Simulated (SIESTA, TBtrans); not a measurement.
# 9 atomic layers of ZnSe(001), Se-terminated, between Pd(100) leads (relaxed at zero bias, lead layers held): electron transport

Which level of theory is enough for the transmission of 9 atomic layers of ZnSe(001), Se-terminated, between Pd(100) leads (relaxed at zero bias, lead layers held)? The current runs along the third cell vector; the first and last atoms are layers of the leads.

Main program and level: SIESTA 5.4.2 and TBtrans 5.4.2; PBE, numerical atomic orbitals (DZP), PseudoDojo norm-conserving files converted to PSML; other levels are named step by step, in the first sound run; inputs show where later runs differ.

In doubt: a PseudoDojo file used here is known to give poor structures and forces, which bears on pressures, cells, forces and phonons.

### 1. The structure

The cell holds 35 atoms: 26 Pd, 5 Se and 4 Zn. Its edges and angles: a = 3.940 Å, b = 3.940 Å, c = 39.027 Å, α = 90.0°, β = 90.0°, γ = 90.0°. Regions: left electrode layer, 8 atoms (8 Pd); scattering region, 19 atoms (10 Pd, 5 Se and 4 Zn); right electrode layer, 8 atoms (8 Pd). The structure's axis is c.

### 2. Relaxation with the leads held

The cell was put together by a script, and a conductance hangs on how the channel binds, so the channel relaxes first, in a cell of fixed length. The input lists the atoms that are held; the electrode layers are among them, since they must match the electrode run.

RELAX.fdf reads:

```
SystemLabel RELAX
NumberOfAtoms 35
NumberOfSpecies 3
%block ChemicalSpeciesLabel
  1 46 Pd
  2 34 Se
  3 30 Zn
%endblock ChemicalSpeciesLabel
LatticeConstant 1.0 Ang
%block LatticeVectors
  3.940000 0.000000 0.000000
  0.000000 3.940000 0.000000
  0.000000 0.000000 39.026839
%endblock LatticeVectors
AtomicCoordinatesFormat Ang
%block AtomicCoordinatesAndAtomicSpecies
  0.000000 0.000000 0.985000 1
  1.970000 1.970000 0.985000 1
  1.970000 0.000000 2.955000 1
  0.000000 1.970000 2.955000 1
  0.000000 0.000000 4.925000 1
  1.970000 1.970000 4.925000 1
  1.970000 0.000000 6.895000 1
  0.000000 1.970000 6.895000 1
  0.000000 0.000000 8.865000 1
  1.970000 1.970000 8.865000 1
  1.970000 0.000000 10.835000 1
  0.000000 1.970000 10.835000 1
  0.000000 0.000000 12.637221 2
  1.970000 0.000000 14.110021 3
  1.970000 1.970000 15.582820 2
  0.000000 1.970000 17.055620 3
  0.000000 0.000000 18.528420 2
  1.970000 0.000000 20.001219 3
  1.970000 1.970000 21.474019 2
  0.000000 1.970000 22.946819 3
  0.000000 0.000000 24.419618 2
  1.970000 0.000000 26.221839 1
  0.000000 1.970000 26.221839 1
  0.000000 0.000000 28.191839 1
  1.970000 1.970000 28.191839 1
  1.970000 0.000000 30.161839 1
  0.000000 1.970000 30.161839 1
  0.000000 0.000000 32.131839 1
  1.970000 1.970000 32.131839 1
  1.970000 0.000000 34.101839 1
  0.000000 1.970000 34.101839 1
  0.000000 0.000000 36.071839 1
  1.970000 1.970000 36.071839 1
  1.970000 0.000000 38.041839 1
  0.000000 1.970000 38.041839 1
%endblock AtomicCoordinatesAndAtomicSpecies
XC.Functional GGA
XC.Authors PBE
PAO.BasisSize DZP
PAO.EnergyShift 0.01 Ry
PAO.SplitNorm 0.15
Mesh.Cutoff 200 Ry
ElectronicTemperature 1200 K
Spin non-polarized
MaxSCFIterations 100
SCF.MustConverge false
SCF.DM.Tolerance 0.001
SCF.H.Tolerance 0.01 eV
SCF.Mixer.Method Pulay
SCF.Mixer.Weight 0.1
SCF.Mixer.History 8
WriteMullikenPop 1
%block kgrid.MonkhorstPack
  4 0 0 0.0
  0 4 0 0.0
  0 0 1 0.0
%endblock kgrid.MonkhorstPack
Diag.ParallelOverK true
MD.TypeOfRun Broyden
MD.Steps 14
MD.MaxForceTol 0.1 eV/Ang
MD.MaxDispl 0.15 Ang
Geometry.Must.Converge false
WriteForces true
WriteMDXmol true
%block Geometry.Constraints
  atom [1 -- 8]
  atom [28 -- 35]
%endblock Geometry.Constraints
```

Launch:

```console
$ OMP_NUM_THREADS=1 mpirun -n 4 siesta RELAX.fdf > relax.out
```

What it wrote:

```text
[set-up: chosen lines alone; mixer, timer, moment and ruler lines and repeats of a warning are left out throughout]
                           *  WELCOME TO SIESTA  *
reinit: Reading from file RELAX.fdf
reinit: System Label: RELAX
Semicore shell(s) with  8 electrons included in the valence for Pd
Semicore shell(s) with 10 electrons included in the valence for Se
Semicore shell(s) with  8 electrons included in the valence for Zn
%block PAO.Basis                 # Define Basis set
# WARNING: This information might be incomplete!
Pd                    5                    # Species label, number of l-shells
 n=4   0   1                         # n, l, Nzeta
   2.568
   1.000
 n=5   0   2                         # n, l, Nzeta
   7.504      5.540
   1.000      1.000
 n=4   1   1                         # n, l, Nzeta
   2.914
   1.000
 n=5   1   1                         # n, l, Nzeta
   7.504
   1.000
 n=4   2   2                         # n, l, Nzeta
   4.908      3.224
   1.000      1.000
Se                    4                    # Species label, number of l-shells
 n=4   0   2                         # n, l, Nzeta
   4.566      3.195
   1.000      1.000
 n=4   1   2                         # n, l, Nzeta
   5.831      4.139
   1.000      1.000
 n=3   2   1                         # n, l, Nzeta
   2.360
   1.000
 n=4   2   1                         # n, l, Nzeta
   5.831
   1.000
Zn                    5                    # Species label, number of l-shells
 n=3   0   1                         # n, l, Nzeta
   2.063
   1.000
 n=4   0   2                         # n, l, Nzeta
   5.524      3.917
   1.000      1.000
 n=3   1   1                         # n, l, Nzeta
   2.281
   1.000
 n=4   1   1                         # n, l, Nzeta
   5.524
   1.000
 n=3   2   2                         # n, l, Nzeta
   3.525      2.132
   1.000      1.000
%endblock PAO.Basis
siesta: System type = bulk
initatomlists: Number of atoms, orbitals, and projectors:     35   660   630
redata: Spin configuration                          = none
redata: Mesh Cutoff                                 =   200.0000 Ry
redata: Max. number of SCF Iter                     =      100
Total number of electrons:   628.000000
siesta: k-grid: Number of k-points = 11
  [ 1 -- 8 ]
  [ 28 -- 35 ]
                        Begin Broyden opt. move =      0
Attempting to read DM from file... Failed...
InitMesh: MESH = 36 x 36 x 360 = 466560
InitMesh: Mesh cutoff (required, used) =   200.000   230.736 Ry
[...]
iscf     Eharris(eV)        E_KS(eV)     FreeEng(eV)     dDmax    Ef(eV) dHmax(eV)
   scf:    1   -61270.859122  -110522.721672  -110523.901026  1.590769 -1.453523**********
   scf:    2  4258464.875551  1223517.578583  1223517.445198603.495048 16.977012**********
   scf:    3  -193420.297026   -38888.998675   -38889.707185595.036319  5.008102**********
   scf:    4   -17381.300772   -75347.478753   -75348.588536 71.905868 -0.772644**********
   scf:    5  -149677.535437  -129193.400063  -129194.400136  1.664317 -2.369977500.400054
   scf:    6  -121514.285700  -132477.157291  -132478.190531  3.745124 -3.613435351.400494
   scf:    7  -125533.076314  -130914.677016  -130915.421110  0.481477 -3.707795485.944355
   scf:    8  -129414.674212  -133946.204281  -133947.544109  0.639202 -3.398240272.043666
   scf:    9  -133782.925732  -134887.918142  -134889.494119  0.391753 -4.018201 90.283533
   scf:   10  -134114.948417  -134569.501463  -134570.980500  0.150719 -4.175025164.006760
   scf:   11  -134773.038841  -135040.837006  -135042.485722  0.159937 -4.160752 38.615584
   scf:   12  -135026.991237  -135060.542860  -135062.206881  0.057108 -4.203985 17.870279
[... 117 or more further cycles, with the geometry moves between them ...]
   scf:    3  -134396.849465  -134920.311919  -134921.921443  0.984144 -4.373970 90.824099
   scf:    4  -135055.690786  -135064.151130  -135065.796451  0.106145 -4.351008 13.451350
   scf:    5  -135068.252483  -135067.287932  -135068.934295  0.012350 -4.352074  4.721201
   scf:    6  -135067.841090  -135067.626123  -135069.272331  0.003153 -4.351044  2.568952
   scf:    7  -135067.740616  -135067.693740  -135069.340315  0.001769 -4.349458  1.720856
   scf:    8  -135067.486215  -135067.691540  -135069.338004  0.002775 -4.347408  1.733468
   scf:    9  -135067.757570  -135067.731187  -135069.377847  0.000813 -4.347509  0.872543
   scf:   10  -135067.729484  -135067.743098  -135069.389760  0.001036 -4.348189  0.321505
   scf:   11  -135067.745201  -135067.745014  -135069.391603  0.000315 -4.348074  0.020306
   scf:   12  -135067.745053  -135067.745048  -135069.391613  0.000180 -4.348027  0.014215
   scf:   13  -135067.745076  -135067.745067  -135069.391615  0.000084 -4.348025  0.016759
   scf:   14  -135067.745097  -135067.745085  -135069.391618  0.000070 -4.348019  0.009236
SCF Convergence by DM+H criterion
max |DM_out - DM_in|         :     0.0000699253
max |H_out - H_in|      (eV) :     0.0092358922
SCF cycle converged after 14 iterations
[...]
siesta: E_KS(eV) =          -135067.7451
[...]
Max    0.048562    constrained
[...]
outcoor: Relaxed atomic coordinates (Ang):
[...]
siesta: Final energy (eV):
siesta:  Band Struct. =  -21420.857803
siesta:       Kinetic =   52917.450361
siesta:       Hartree =   91095.621293
siesta:         Edftu =       0.000000
siesta:       Eso     =       0.000000
siesta:    Ext. field =       0.000000
siesta:         Exch. =  -19562.265127
siesta:         Corr. =   -1145.948085
siesta:     Bulk bias =       0.000000
siesta:   Exch.-corr. =  -20708.213212
siesta:  Ion-electron = -239078.753602
siesta:       Ion-ion =  -19293.849924
siesta:       Ekinion =       0.000000
siesta: D3 dispersion =       0.000000
siesta:         Total = -135067.745085
siesta:         Fermi =      -4.348019
[...]
WARNING: BASIS_ENTHALPY and BASIS_HARRIS_ENTHALPY files are deprecated. They will be removed in future releases.
[...]
Job completed
Job completed
```

It took 9.6 min on 4 MPI ranks of Arm Neoverse V2, shared host; peak memory 1.3 GiB.

Relaxation path:

```
step  energy less that of the first step (eV)
   1                                   0.0000
   2                                  -0.0367
   3                                  -0.1367
   4                                  -0.1339
   5                                  -0.1452
```

The atoms that moved most (Å):

```
atom     dx     dy      dz  length
Pd23  0.000  0.000   0.087   0.087
Pd11  0.000  0.000  -0.086   0.086
Pd22  0.000  0.000  -0.081   0.081
Pd12  0.000  0.000   0.080   0.080
Pd25  0.000  0.000   0.041   0.041
Pd10  0.000  0.000  -0.039   0.039
Se13  0.000  0.000  -0.033   0.033
Se21  0.000  0.000   0.033   0.033
```

The relaxed structure:

```xyz
35
Lattice="3.9400 0.0000 0.0000 0.0000 3.9400 0.0000 0.0000 0.0000 39.0268" Properties=species:S:1:pos:R:3 pbc="T T T"
Pd    0.0000    0.0000    0.9850
Pd    1.9700    1.9700    0.9850
Pd    1.9700    0.0000    2.9550
Pd    0.0000    1.9700    2.9550
Pd    0.0000    0.0000    4.9250
Pd    1.9700    1.9700    4.9250
Pd    1.9700    0.0000    6.8950
Pd    0.0000    1.9700    6.8950
Pd    0.0000    0.0000    8.8817
Pd    1.9700    1.9700    8.8257
Pd    1.9700    0.0000   10.7486
Pd    0.0000    1.9700   10.9149
Se    0.0000    0.0000   12.6041
Zn    1.9700    0.0000   14.1223
Se    1.9700    1.9700   15.5929
Zn    0.0000    1.9700   17.0635
Se    0.0000    0.0000   18.5296
Zn    1.9700    0.0000   19.9950
Se    1.9700    1.9700   21.4656
Zn    0.0000    1.9700   22.9347
Se    0.0000    0.0000   24.4525
Pd    1.9700    0.0000   26.1411
Pd    0.0000    1.9700   26.3086
Pd    0.0000    0.0000   28.1753
Pd    1.9700    1.9700   28.2333
Pd    1.9700    0.0000   30.1689
Pd    0.0000    1.9700   30.1624
Pd    0.0000    0.0000   32.1318
Pd    1.9700    1.9700   32.1318
Pd    1.9700    0.0000   34.1018
Pd    0.0000    1.9700   34.1018
Pd    0.0000    0.0000   36.0718
Pd    1.9700    1.9700   36.0718
Pd    1.9700    0.0000   38.0418
Pd    0.0000    1.9700   38.0418
```

This step gave:

```
free energy                            : -135069.3916 eV
Fermi energy                           : -4.348 eV
orbitals                               : 660
largest force component on a free atom : 0.04856 eV/Å
geometry steps                         : 6
```

The path lists 5 of the run's 6 geometries; the energy of the last one is missing from the table. From the first geometry to the last the energy changes by -0.145 eV.

### 3. The electrode

This step: PBE, numerical atomic orbitals (DZP), PseudoDojo norm-conserving files converted to PSML; periodic bulk run (SIESTA 5.4.2).

System of this step: principal layer of the lead. The cell holds 8 atoms: 8 Pd. Its edges and angles: a = 3.940 Å, b = 3.940 Å, c = 7.880 Å, α = 90.0°, β = 90.0°, γ = 90.0°. The structure's axis is c.

The half-infinite leads enter through self-energies, which come from the Hamiltonian of one bulk principal layer. This run also gives the lead's Fermi level, to which the junction is matched.

ELEC.fdf reads:

```
SystemLabel ELEC
NumberOfAtoms 8
NumberOfSpecies 3
%block ChemicalSpeciesLabel
  1 46 Pd
  2 34 Se
  3 30 Zn
%endblock ChemicalSpeciesLabel
LatticeConstant 1.0 Ang
%block LatticeVectors
  3.940000 0.000000 0.000000
  0.000000 3.940000 0.000000
  0.000000 0.000000 7.880000
%endblock LatticeVectors
AtomicCoordinatesFormat Ang
%block AtomicCoordinatesAndAtomicSpecies
  0.000000 0.000000 0.985000 1
  1.970000 1.970000 0.985000 1
  1.970000 0.000000 2.955000 1
  0.000000 1.970000 2.955000 1
  0.000000 0.000000 4.925000 1
  1.970000 1.970000 4.925000 1
  1.970000 0.000000 6.895000 1
  0.000000 1.970000 6.895000 1
%endblock AtomicCoordinatesAndAtomicSpecies
XC.Functional GGA
XC.Authors PBE
PAO.BasisSize DZP
PAO.EnergyShift 0.01 Ry
PAO.SplitNorm 0.15
Mesh.Cutoff 300 Ry
ElectronicTemperature 300 K
Spin non-polarized
MaxSCFIterations 200
SCF.MustConverge true
SCF.DM.Tolerance 0.0001
SCF.H.Tolerance 0.001 eV
SCF.Mixer.Method Pulay
SCF.Mixer.Weight 0.05
SCF.Mixer.History 10
WriteMullikenPop 1
%block kgrid.MonkhorstPack
  8 0 0 0.0
  0 8 0 0.0
  0 0 12 0.0
%endblock kgrid.MonkhorstPack
Diag.ParallelOverK true
TS.HS.Save true
TS.DE.Save true
```

Launch:

```console
$ OMP_NUM_THREADS=1 mpirun -n 4 siesta ELEC.fdf > periodic.lead.out
```

What it wrote:

```text
[set-up: chosen lines alone; mixer, timer, moment and ruler lines and repeats of a warning are left out throughout]
                           *  WELCOME TO SIESTA  *
reinit: Reading from file ELEC.fdf
reinit: System Label: ELEC
Semicore shell(s) with  8 electrons included in the valence for Pd
Semicore shell(s) with 10 electrons included in the valence for Se
Semicore shell(s) with  8 electrons included in the valence for Zn
%block PAO.Basis                 # Define Basis set
# WARNING: This information might be incomplete!
Pd                    5                    # Species label, number of l-shells
 n=4   0   1                         # n, l, Nzeta
   2.568
   1.000
 n=5   0   2                         # n, l, Nzeta
   7.504      5.540
   1.000      1.000
 n=4   1   1                         # n, l, Nzeta
   2.914
   1.000
 n=5   1   1                         # n, l, Nzeta
   7.504
   1.000
 n=4   2   2                         # n, l, Nzeta
   4.908      3.224
   1.000      1.000
Se                    4                    # Species label, number of l-shells
 n=4   0   2                         # n, l, Nzeta
   4.566      3.195
   1.000      1.000
 n=4   1   2                         # n, l, Nzeta
   5.831      4.139
   1.000      1.000
 n=3   2   1                         # n, l, Nzeta
   2.360
   1.000
 n=4   2   1                         # n, l, Nzeta
   5.831
   1.000
Zn                    5                    # Species label, number of l-shells
 n=3   0   1                         # n, l, Nzeta
   2.063
   1.000
 n=4   0   2                         # n, l, Nzeta
   5.524      3.917
   1.000      1.000
 n=3   1   1                         # n, l, Nzeta
   2.281
   1.000
 n=4   1   1                         # n, l, Nzeta
   5.524
   1.000
 n=3   2   2                         # n, l, Nzeta
   3.525      2.132
   1.000      1.000
%endblock PAO.Basis
siesta: System type = bulk
initatomlists: Number of atoms, orbitals, and projectors:      8   152   144
redata: Spin configuration                          = none
redata: Mesh Cutoff                                 =   300.0000 Ry
redata: Max. number of SCF Iter                     =      200
Total number of electrons:   144.000000
siesta: k-grid: Number of k-points = 424
Attempting to read DM from file... Failed...
InitMesh: MESH = 48 x 48 x 90 = 207360
InitMesh: Mesh cutoff (required, used) =   300.000   360.524 Ry
[...]
iscf     Eharris(eV)        E_KS(eV)     FreeEng(eV)     dDmax    Ef(eV) dHmax(eV)
   scf:    1   -29450.066745   -29485.292289   -29485.331885  0.466571 -4.824968  2.659064
   scf:    2   -29486.029108   -29485.668582   -29485.708199  0.018758 -4.911695  2.321378
   scf:    3   -29487.309479   -29486.851105   -29486.894308  0.125806 -5.512921  0.027051
   scf:    4   -29486.844147   -29486.848242   -29486.892102  0.005801 -5.543916  0.088212
   scf:    5   -29486.850481   -29486.850116   -29486.894755  0.006351 -5.534620  0.002425
   scf:    6   -29486.848281   -29486.849373   -29486.894194  0.002843 -5.549142  0.050518
   scf:    7   -29486.850560   -29486.850156   -29486.894755  0.002949 -5.534422  0.003205
   scf:    8   -29486.850127   -29486.850142   -29486.894756  0.000171 -5.535401  0.000379
mix: Pulay -- inversion failed, > SVD [rank/size] 4 / 7
   scf:    9   -29486.850152   -29486.850147   -29486.894757  0.000037 -5.535517  0.000171
SCF Convergence by DM+H criterion
max |DM_out - DM_in|         :     0.0000367666
max |H_out - H_in|      (eV) :     0.0001705788
SCF cycle converged after 9 iterations
[...]
siesta: E_KS(eV) =           -29486.8501
[...]
Max    0.006461    constrained
[...]
siesta: Final energy (eV):
siesta:  Band Struct. =   -4726.571936
siesta:       Kinetic =    9874.526635
siesta:       Hartree =    5747.681278
siesta:         Edftu =       0.000000
siesta:       Eso     =       0.000000
siesta:    Ext. field =       0.000000
siesta:         Exch. =   -4340.853594
siesta:         Corr. =    -261.008606
siesta:     Bulk bias =       0.000000
siesta:   Exch.-corr. =   -4601.862201
siesta:  Ion-electron =  -22291.705460
siesta:       Ion-ion =  -18215.490399
siesta:       Ekinion =       0.000000
siesta: D3 dispersion =       0.000000
siesta:         Total =  -29486.850147
siesta:         Fermi =      -5.535517
[...]
WARNING: BASIS_ENTHALPY and BASIS_HARRIS_ENTHALPY files are deprecated. They will be removed in future releases.
[...]
Mulliken Atomic Populations:
Atom #   charge [q] valence [e]  Species
     1     0.000000   18.000000  Pd
     2     0.000000   18.000000  Pd
     3     0.000000   18.000000  Pd
     4     0.000000   18.000000  Pd
     5    -0.000000   18.000000  Pd
     6    -0.000000   18.000000  Pd
     7    -0.000000   18.000000  Pd
     8    -0.000000   18.000000  Pd
--------------------
 Total    -0.000000
[...]
Job completed
Job completed
```

Elapsed: 26 s, on 4 MPI ranks; peak memory 0.89 GiB.

This step gave:

```yaml
free_energy: -29486.8948 eV
fermi_energy: -5.536 eV
orbitals: 152
largest_coupling_past_the_next_principal_layer: 0 eV
```

SIESTA lists orbital radii in bohr. The longest on the lead's atoms, 7.50 bohr, is 3.97 Å, so two such orbitals overlap up to 7.94 Å; the nearest atoms of layers two apart are 10.05 Å apart. The projectors of the pseudopotentials let the Hamiltonian reach a little farther than the overlap.

The open system couples each principal layer to its neighbours alone. The stored Hamiltonian has no element past the next layer.

(Part 1 of 3 ends here.)

[Logs are printed without paths, hosts, clocks, repeated set-up lines and the standing remarks that a program may print on its own settings, such as how far it seeks lower states.]

[Hosts, paths, dates, database ids (printed as entryN), source tags and the programs' standing remarks are cut or masked in the printed files.]

[The hand estimate by Mott's formula is printed only where it lies within 25 % of the full integral.]
